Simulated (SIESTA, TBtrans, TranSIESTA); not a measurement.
# CN in line between two Fe chains (relaxed at zero bias, lead layers held): electron transport, part 3 of 6

Wanted: T(E) and the current-voltage curve of CN in line between two Fe chains (relaxed at zero bias, lead layers held). The current runs along the third cell vector; the first and last atoms are layers of the leads.

SIESTA 5.4.2, TranSIESTA 5.4.2 and TBtrans 5.4.2; PBE, numerical atomic orbitals (DZP), PseudoDojo norm-conserving files converted to PSML; Green functions with half-infinite leads (the session's first sound run).

So far. Step 3 (Bulk run of the lead): SIESTA lists orbital radii in bohr. The longest on the lead's atoms, 6.58 bohr, is 3.48 Å, so two such orbitals overlap up to 6.96 Å; the nearest atoms of layers two apart are 11.30 Å apart. The projectors of the pseudopotentials let the Hamiltonian reach a little farther than the overlap. Step 4 (Self-consistent junction, 0 V): The open region is not held to a fixed charge; it ends 0.074 electron over neutrality, which can shift levels.

## (5) Transmission at zero bias

This step: PBE, numerical atomic orbitals (DZP), PseudoDojo norm-conserving files converted to PSML; open system by non-equilibrium Green functions (TBtrans 5.4.2).

With the Hamiltonian fixed, the transmission follows on an energy grid along the real axis; no further self-consistency is needed.

Contents of TBT.fdf:

```
TS.Voltage 0 eV
%block TBT.k
  1 0 0 0.0
  0 1 0 0.0
  0 0 1 0.0
%endblock TBT.k
%block TBT.Contour.line
  from -2.0125 eV to 2.0125 eV
  delta 0.025 eV
  method mid-rule
%endblock TBT.Contour.line
TBT.T.Bulk true
TBT.DOS.Gf true
TBT.T.Eig 3
TBT.Elecs.Eta 0.0001 eV
TBT.DOS.A true
TBT.Current.Orb true
%include DEV.fdf
```

Launch:

```
> OMP_NUM_THREADS=1 mpirun -n 4 tbtrans TBT.fdf > main.tbt0.out
```

Log:

```text
[set-up: chosen lines alone; mixer, timer, moment and ruler lines and repeats of a warning are left out throughout]
                           *  WELCOME TO TBtrans  *
reinit: Reading from file TBT.fdf
reinit: System Label: DEV
tbt: Number of transport k-points = 1
tbt: Electronic temperature (reference)             =  300.0000 K
tbt: No applied bias
tbt:           >> Electrodes <<
tbt: >> Left
tbt:   Chemical shift                               =    0.000000 eV
tbt:   Electronic temperature                       =  300.000000 K
tbt:   Electrode self-energy imaginary Eta          =  0.1000E-03 eV
tbt: >> Right
tbt:   Chemical shift                               =    0.000000 eV
tbt:   Electronic temperature                       =  300.000000 K
tbt:   Electrode self-energy imaginary Eta          =  0.1000E-03 eV
ts:              >> TBtrans contour <<
 Left principal cell is perfect!
 Right principal cell is perfect!
Region (6): [A]-device
  [ 5 -- 10 ]
  [ 1 -- 4 ]
  [ 5 -- 7 ]
  [ 11 -- 14 ]
  [ 9 -- 10 ]
Region (2): [TRI] device region
tbt: [memory] sum of electrode and sparse: 1.046 MB
tbt: Estimated file size of DEV.TBT_UP.nc: 4.835 MB
[...]
Currents (ensure entire Fermi function window):
Left -> Right, V [V] / I [A]:  0.00000     V /  0.00000     A
Left -> Right, V [V] / P [W]:  0.00000     V /  0.00000     W
[...]
tbt: Estimated file size of DEV.TBT_DN.nc: 4.835 MB
[...]
Currents (ensure entire Fermi function window):
Left -> Right, V [V] / I [A]:  0.00000     V /  0.00000     A
Left -> Right, V [V] / P [W]:  0.00000     V /  0.00000     W
```

Run time: 4.2 s. Hardware: 4 MPI ranks of Intel Xeon Platinum 8488C (Sapphire Rapids), shared host; peak memory 0.19 GiB.

Numbers from this step:

```yaml
transmission_of_spin_up: 0.02397
transmission_of_spin_down: 0.8132
open_channels_spin_up: 0.9998
open_channels_spin_down: 3.998
conductance: 0.4198 G₀
thermopower: 2.745 μV/K
```

Each spin. The transmission by energy, zero at the Fermi level:

```csv
energy (eV),up,down
-2.000,1.25,0.0288
-1.900,1.17,0.0281
-1.800,1.13,0.0270
-1.700,1.13,0.0255
-1.600,1.20,0.0238
-1.500,1.37,0.0219
-1.400,1.69,0.0199
-1.350,2.40,0.0189
-1.300,0.175,0.0177
-1.200,0.0811,0.0156
-1.100,0.0567,1.12
-1.000,0.0454,1.40
-0.900,0.0388,1.52
-0.800,0.0345,1.56
-0.700,0.0315,1.48
-0.600,0.0293,1.37
-0.500,0.0277,1.24
-0.400,0.0265,1.11
-0.300,0.0256,1.01
-0.200,0.0249,0.919
-0.100,0.0243,0.855
0.000,0.0240,0.813
0.100,0.0237,0.793
0.200,0.0236,0.793
0.300,0.0236,0.812
0.400,0.0236,0.852
0.500,0.0237,0.911
0.600,0.0239,0.991
0.700,0.0242,1.09
0.800,0.0245,1.21
0.900,0.0249,1.33
1.000,0.188,1.46
1.100,0.715,1.57
1.200,1.15,1.66
1.300,1.44,1.72
1.400,1.62,1.74
1.500,1.72,1.67
1.600,1.77,0.0296
1.700,1.79,1.70
1.725,1.80,1.72
1.800,1.80,1.70
1.900,1.81,1.67
2.000,1.81,1.62
```

Mulliken DOS an atom, spin up over height of the atomic layer and energy from the Fermi level.

Values in states/eV, 22 rows by 6 columns, each cell a mean:
```
0.44 0.48 0.21 0.14 0.39 0.50
0.49 0.54 0.23 0.15 0.41 0.51
0.56 0.62 0.25 0.16 0.43 0.53
0.66 0.70 0.28 0.18 0.47 0.56
0.71 0.70 0.27 0.17 0.46 0.58
0.42 0.35 0.13 0.08 0.25 0.35
0.12 0.05 0.02 0.01 0.06 0.12
0.11 0.05 0.01 0.01 0.06 0.11
0.10 0.05 0.01 0.01 0.06 0.10
0.10 0.05 0.01 0.01 0.06 0.10
0.09 0.06 0.02 0.01 0.07 0.09
0.09 0.06 0.02 0.01 0.07 0.09
0.08 0.06 0.02 0.01 0.07 0.09
0.08 0.06 0.02 0.01 0.07 0.09
0.09 0.07 0.02 0.01 0.07 0.09
0.10 0.08 0.02 0.01 0.08 0.10
0.13 0.09 0.02 0.02 0.09 0.13
0.30 0.13 0.03 0.02 0.13 0.26
2.80 1.23 0.12 0.16 1.40 2.77
1.40 0.77 0.10 0.10 0.97 1.59
1.07 0.81 0.10 0.10 0.94 1.12
0.85 0.96 0.11 0.11 1.00 0.83
```
Columns: height of the atomic layer (Å) from 10.0 to 19.3 (not evenly spaced); rows upwards: energy from the Fermi level (eV) from -2 to 2.

Mulliken DOS an atom, spin down over height of the atomic layer and energy from the Fermi level.

Values in states/eV, 22 rows by 6 columns, each cell a mean:
```
0.53 0.38 0.11 0.08 0.46 0.56
1.50 0.57 0.09 0.07 0.74 1.48
1.01 0.45 0.11 0.07 0.49 1.18
1.01 0.64 0.19 0.12 0.67 1.11
0.91 0.65 0.17 0.11 0.68 0.97
0.84 0.69 0.16 0.10 0.70 0.85
0.76 0.78 0.14 0.09 0.72 0.75
2.53 1.35 0.12 0.08 1.38 3.96
1.97 3.45 0.11 0.07 1.93 2.42
1.59 6.39 0.10 0.07 2.78 0.79
0.76 0.92 0.08 0.06 0.86 0.47
0.69 0.78 0.08 0.06 0.88 0.49
0.72 0.80 0.08 0.07 0.91 0.56
0.78 0.91 0.09 0.08 0.95 0.69
0.93 1.11 0.11 0.10 1.00 0.95
1.18 1.31 0.13 0.11 1.07 1.23
0.63 1.13 0.14 0.10 0.85 0.72
0.37 0.44 0.05 0.04 0.40 0.40
0.17 0.18 0.02 0.01 0.16 0.15
0.15 0.13 0.02 0.01 0.12 0.13
0.17 0.14 0.02 0.01 0.13 0.15
0.19 0.14 0.02 0.01 0.13 0.16
```
Columns: height of the atomic layer (Å) from 10.0 to 19.3 (not evenly spaced); rows upwards: energy from the Fermi level (eV) from -2 to 2.

Each spin. The open channels of the lead by energy, zero at the Fermi level:

```csv
energy (eV),up,down
-2.000,4.00,1.000
-1.900,4.00,1.000
-1.800,4.00,1.000
-1.700,4.00,1.000
-1.600,4.00,1.000
-1.500,4.00,1.000
-1.400,3.00,1.000
-1.300,1.000,1.000
-1.200,1.000,1.000
-1.100,1.000,3.00
-1.000,1.000,3.00
-0.900,1.000,3.00
-0.800,1.000,3.99
-0.700,1.000,4.00
-0.600,1.000,4.00
-0.500,1.000,4.00
-0.400,1.000,4.00
-0.300,1.000,4.00
-0.200,1.000,4.00
-0.100,1.000,4.00
0.000,1.000,4.00
0.100,1.000,4.00
0.200,1.000,5.98
0.300,1.000,5.99
0.400,1.000,5.99
0.500,1.000,5.99
0.600,1.000,5.99
0.700,1.000,4.00
0.800,1.000,4.00
0.900,1.000,4.00
1.000,3.00,4.00
1.100,3.00,4.00
1.200,3.00,4.00
1.300,3.00,4.00
1.400,3.00,4.00
1.500,3.00,4.00
1.600,3.00,2.00
1.700,3.00,4.00
1.800,3.00,3.00
1.900,3.00,3.00
2.000,3.00,3.00
```

Table of eigenchannel transmission by energy, zero at the Fermi level:

```csv
energy (eV),channel 1 up,channel 2 up,channel 3 up,channel 1 down,channel 2 down,channel 3 down
-2.000,0.563,0.563,0.120,0.0288,2.2e-13,2.2e-13
-1.800,0.519,0.519,0.0895,0.0270,2.3e-12,2.3e-12
-1.600,0.565,0.565,0.0691,0.0238,6.7e-11,6.7e-11
-1.400,0.842,0.842,0.00213,0.0199,5.5e-8,5.5e-8
-1.200,0.0811,1.5e-8,1.5e-8,0.0155,1.3e-5,1.3e-5
-1.000,0.0454,4.5e-10,4.5e-10,0.692,0.692,0.0104
-0.800,0.0345,7.5e-11,7.5e-11,0.762,0.762,0.0311
-0.600,0.0293,2.5e-11,2.5e-11,0.674,0.674,0.0213
-0.400,0.0265,1.3e-11,1.3e-11,0.547,0.547,0.0206
-0.200,0.0249,9.5e-12,9.5e-12,0.448,0.448,0.0219
0.000,0.0240,9.7e-12,9.7e-12,0.394,0.394,0.0251
0.200,0.0236,1.4e-11,1.4e-11,0.381,0.381,0.0307
0.400,0.0236,2.9e-11,2.9e-11,0.407,0.407,0.0365
0.600,0.0239,1.0e-10,1.0e-10,0.476,0.476,0.0380
0.800,0.0245,9.4e-10,9.4e-10,0.585,0.585,0.0354
1.000,0.0814,0.0814,0.0253,0.712,0.712,0.0321
1.200,0.561,0.561,0.0263,0.814,0.814,0.0298
1.400,0.796,0.796,0.0274,0.856,0.856,0.0287
1.600,0.870,0.870,0.0284,0.0291,4.8e-4,3.5e-6
1.800,0.887,0.887,0.0292,0.839,0.839,0.0239
2.000,0.888,0.888,0.0296,0.798,0.798,0.0279
```

The conductance is 0.420 G0. The largest eigenchannels at the Fermi level pass 0.39, 0.39, 0.025 and 0.024. By hand: With G0 = 2e²/h = 77.48 µS, G = 0.420 × 77.48 µS = 32.5 µS, a resistance of 30.7 kΩ. Mott's formula S = −(π²k²T/3e) d ln T/dE has the factor 7.33 µV/K × eV at 300 K; T(−0.05 eV) = 0.8555 and T(+0.05 eV) = 0.8242 give a slope of -0.373 per eV and S ≈ 2.74 µV/K, against 2.75 from the full integral. The shot noise follows from the channels: F = ΣT(1 − T)/ΣT = 0.525 / 0.837 = 0.63.

[end of part 3 of 6]

[Logs are printed without paths, hosts, clocks, repeated set-up lines and the standing remarks that a program may print on its own settings, such as how far it seeks lower states.]

[Hosts, paths, dates, database ids (printed as entryN), source tags and the programs' standing remarks are cut or masked in the printed files.]

[The hand estimate by Mott's formula is printed only where it lies within 25 % of the full integral.]
